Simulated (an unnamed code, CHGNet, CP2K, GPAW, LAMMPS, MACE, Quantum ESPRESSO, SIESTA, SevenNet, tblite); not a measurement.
# Water on Al(111) at 330 K (96 atoms): atom by atom

Geometry: the geometry as built. Computed with the unnamed code: Kohn-Sham DFT, PBE, PAW, plane waves; cutoff 420 eV, Γ point, fermi-dirac smearing of 0.05 eV.

Extended XYZ; positions in Å, forces in eV/Å, q the Löwdin charge in e:

```xyz
96
Lattice="8.591 0.000 0.000 0.000 9.920 0.000 0.000 0.000 23.017" Properties=species:S:1:pos:R:3:charge:R:1:forces:R:3 pbc="T T T"
Al 1.432 0.827 0.000 0.04 0.091 -0.062 0.519
Al 4.296 0.827 0.000 0.03 -0.065 -0.007 0.478
Al 7.160 0.827 0.000 0.05 -0.035 -0.118 0.457
Al 0.000 3.307 0.000 0.04 -0.020 -0.029 0.523
Al 2.864 3.307 0.000 0.04 -0.014 -0.025 0.484
Al 5.728 3.307 0.000 0.03 0.023 0.015 0.463
Al 1.432 5.787 0.000 0.02 0.028 0.000 0.438
Al 4.296 5.787 0.000 0.04 -0.010 -0.041 0.454
Al 7.160 5.787 0.000 0.04 -0.023 0.017 0.409
Al 0.000 8.267 0.000 0.03 -0.001 0.015 0.466
Al 2.864 8.267 0.000 0.04 -0.063 -0.049 0.457
Al 5.728 8.267 0.000 0.03 0.066 -0.028 0.439
Al 0.000 1.653 2.338 0.07 0.001 -0.013 0.017
Al 2.864 1.653 2.338 0.06 0.037 -0.004 -0.048
Al 5.728 1.653 2.338 0.07 -0.036 0.002 -0.005
Al 1.432 4.133 2.338 0.06 0.044 0.001 -0.021
Al 4.296 4.133 2.338 0.07 0.010 -0.025 0.022
Al 7.160 4.133 2.338 0.06 -0.035 -0.060 -0.062
Al 0.000 6.614 2.338 0.07 0.061 0.054 0.013
Al 2.864 6.614 2.338 0.07 -0.060 -0.019 -0.035
Al 5.728 6.614 2.338 0.06 0.000 0.013 -0.006
Al 1.432 9.094 2.338 0.07 -0.046 0.012 -0.018
Al 4.296 9.094 2.338 0.06 -0.007 0.040 -0.039
Al 7.160 9.094 2.338 0.06 0.018 -0.009 -0.049
Al 0.000 0.000 4.676 0.01 -0.034 0.117 -0.620
Al 2.864 0.000 4.676 -0.03 -0.111 -0.111 -1.047
Al 5.728 0.000 4.676 0.08 0.092 0.124 -0.330
Al 1.432 2.480 4.676 0.02 -0.029 0.040 -0.665
Al 4.296 2.480 4.676 0.05 -0.038 0.025 -0.861
Al 7.160 2.480 4.676 0.04 0.076 -0.034 -0.690
Al 0.000 4.960 4.676 0.01 0.091 -0.096 -0.708
Al 2.864 4.960 4.676 0.02 -0.068 -0.072 -0.508
Al 5.728 4.960 4.676 -0.01 -0.122 -0.118 -0.949
Al 1.432 7.440 4.676 -0.03 0.016 0.043 -0.736
Al 4.296 7.440 4.676 -0.04 0.090 0.129 -0.794
Al 7.160 7.440 4.676 0.03 -0.057 0.099 -0.713
O 6.290 3.516 12.144 -0.69 -0.307 0.167 0.738
H 5.717 3.759 11.362 0.39 -0.271 -0.126 0.508
H 5.794 3.707 12.992 0.42 0.528 -0.160 -1.377
O 2.577 2.082 11.566 -0.74 -0.225 -0.027 0.612
H 3.376 2.532 11.169 0.38 -0.633 0.111 0.074
H 1.997 2.765 12.012 0.40 0.574 -0.539 -0.980
O 0.189 7.084 10.898 -0.65 0.284 -0.741 -0.147
H 0.186 6.234 11.424 0.41 0.597 0.420 -0.745
H 0.615 6.923 10.008 0.41 -0.373 -0.128 0.983
O 3.403 6.186 9.922 -0.73 0.372 -0.105 1.215
H 3.503 6.580 9.009 0.37 0.243 0.065 0.623
H 3.972 6.694 10.568 0.40 -0.593 -0.456 -1.116
O 3.577 9.903 9.878 -0.69 -0.161 0.130 0.594
H 2.978 0.624 10.358 0.38 1.153 -0.386 0.153
H 4.490 0.010 10.286 0.41 -1.008 0.473 -0.305
O 0.727 7.769 7.813 -0.65 -0.448 0.348 0.422
H 0.220 7.184 7.181 0.39 0.051 0.702 0.582
H 0.157 8.546 8.080 0.41 0.649 -1.034 -0.693
O 5.985 0.890 7.373 -0.70 -0.209 0.358 -0.141
H 5.878 9.838 7.583 0.37 0.372 0.428 0.370
H 6.824 1.232 7.794 0.38 -0.191 -0.963 -0.257
O 0.373 4.313 8.456 -0.68 -0.142 -0.094 0.058
H 8.529 3.422 8.326 0.39 0.261 0.803 -0.095
H 8.451 5.010 7.956 0.38 -0.195 -0.585 0.502
O 6.242 7.851 10.939 -0.71 -0.283 0.335 0.295
H 6.281 8.699 11.468 0.39 0.115 -0.848 -0.583
H 7.086 7.333 11.079 0.38 -0.422 0.855 -0.217
O 4.366 3.484 10.160 -0.66 0.245 0.073 -0.126
H 4.689 3.224 9.250 0.40 -0.408 0.641 0.742
H 3.772 4.285 10.086 0.40 0.672 -0.082 -0.498
O 5.504 3.567 7.351 -0.69 0.013 0.185 0.443
H 5.563 2.569 7.347 0.38 -0.467 0.412 -0.180
H 4.545 3.845 7.303 0.38 0.269 -0.622 0.072
O 3.445 7.343 7.624 -0.61 -0.212 -0.363 -0.214
H 2.468 7.543 7.697 0.40 0.170 0.103 -0.391
H 3.594 6.678 6.893 0.37 -0.415 0.420 0.238
O 2.830 3.690 7.481 -0.67 -0.208 0.008 0.086
H 2.061 4.255 7.780 0.39 0.128 -0.986 0.005
H 2.578 2.724 7.541 0.38 0.134 0.727 -0.017
O 8.366 1.470 8.297 -0.64 0.971 0.153 0.744
H 0.591 1.292 7.749 0.40 -0.438 -0.104 0.615
H 8.567 1.296 9.261 0.41 -0.007 -0.022 -1.050
O 7.256 6.056 7.255 -0.65 -0.173 -0.420 -0.032
H 6.663 5.327 6.911 0.38 0.303 0.605 0.483
H 6.699 6.845 7.514 0.38 -0.304 -0.178 0.178
O 2.573 0.730 7.488 -0.68 -0.434 0.328 0.267
H 3.265 0.376 6.859 0.36 -0.318 0.275 0.839
H 2.775 0.417 8.416 0.38 0.827 -0.140 -0.672
O 6.388 0.829 11.140 -0.74 -0.108 0.175 0.128
H 6.232 1.707 11.592 0.38 0.489 -0.756 -0.192
H 7.349 0.570 11.237 0.38 -0.469 0.496 0.162
O 0.510 4.072 11.410 -0.71 -0.547 0.347 -0.059
H 8.190 3.753 11.668 0.39 0.611 0.454 -0.492
H 0.521 4.302 10.437 0.39 -0.327 -0.556 0.611
O 5.850 8.218 8.096 -0.66 0.362 0.083 0.280
H 4.864 8.093 7.979 0.39 0.355 -0.222 0.303
H 6.080 8.164 9.067 0.39 -0.516 -0.010 -0.093
O 0.331 9.815 11.313 -0.70 0.962 -0.027 -0.190
H 0.349 8.817 11.251 0.39 0.339 0.586 0.093
H 1.264 0.239 11.412 0.40 -1.109 -0.417 0.110
```

The network of contacts between molecules at the start is that of the classical potential that made the cell, and needn't be the one that DFT or experiment would give. The functional has no dispersion term, which matters for the binding between molecules or layers. Only the Γ point is sampled, in a cell whose shortest periodic width is 9 Å. The Löwdin charges lack the electrons that the projection spills, 0.034 e an atom on average.

The r.m.s. force component is 0.429 eV/Å; the longest force, 1.48 eV/Å, acts on H39.

Cost of the run (unnamed code, SCF, PBE, Al9H10O5, 96 atoms, k-mesh 1×1×1, cutoff 420 eV): 32 s of wall time on 4 threads of Arm Neoverse N1, shared host.

[Logs are printed without paths, hosts, clocks, repeated set-up lines and the standing remarks that a program may print on its own settings, such as how far it seeks lower states.]

[Hosts, paths, dates, database ids (printed as entryN), source tags and the programs' standing remarks are cut or masked in the printed files.]

[This study's Quantum ESPRESSO runs used version 7.5.]
